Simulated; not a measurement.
# Calculated records

Some values are withheld and marked by numbers in brackets.

```
! title: 3-layer 2H-MoSSe (2H stacking) in a perpendicular field
! method: plane-wave DFT, PBEsol-D3(BJ), built-in PAW (and 3 further levels or steps)
! program: unnamed code
! settings of one run: cutoff 420 eV, 18×18×1 k-mesh, smearing width 0.05 eV, 3 layers, stack 3-layer 2H-MoSSe (2H stacking)
! cost: 10 runs, 8.5 min in all on 8 threads of Arm Neoverse V2, shared host (the runs of this entry)
! notes: The program’s warnings: xc potential rough in thin density. Semilocal functionals give gaps that are too small, and excitons are not included. The field series itself is without spin-orbit coupling.
! gap without field: 0.220 eV
! ionisation energy, upper face: 5.72 eV
! electron affinity, upper face: 5.50 eV
! step between the vacuum levels: [1]
! equivalent conductor thickness, atoms held: 16.6 Å
! largest split over 2k that stays linear in k at 0.3 V/Å: 0.366 eV Å
CELL_PARAMETERS angstrom
3.16977 0.00000 0.00000
-1.58489 2.74510 0.00000
0.00000 0.00000 33.26751
ATOMIC_POSITIONS crystal
Se 0.33333 0.66667 0.27053
Mo 0.00000 0.00000 0.32178
S 0.33333 0.66667 0.36783
Se 0.00000 0.00000 0.45145
Mo 0.33333 0.66667 0.50265
S 0.00000 0.00000 0.54864
Se 0.33333 0.66667 0.63216
Mo 0.00000 0.00000 0.68342
S 0.33333 0.66667 0.72947
```

**Question.** What are the withheld values?

[1] step between the vacuum levels (2H-MoSSe 3 layers, 2H (AA')): 1.84 eV. The two faces differ: the vacuum level above lies 1.84 eV higher than the one below.

[Logs are printed without paths, hosts, clocks, repeated set-up lines and the standing remarks that a program may print on its own settings, such as how far it seeks lower states.]

[Hosts, paths, dates, database ids (printed as entryN), source tags and the programs' standing remarks are cut or masked in the printed files.]

[Maps of the electrostatic potential energy from the program leave out the sawtooth potential of an applied field or a dipole correction, so their vacuum need not be flat; planar profiles and work functions include it.]
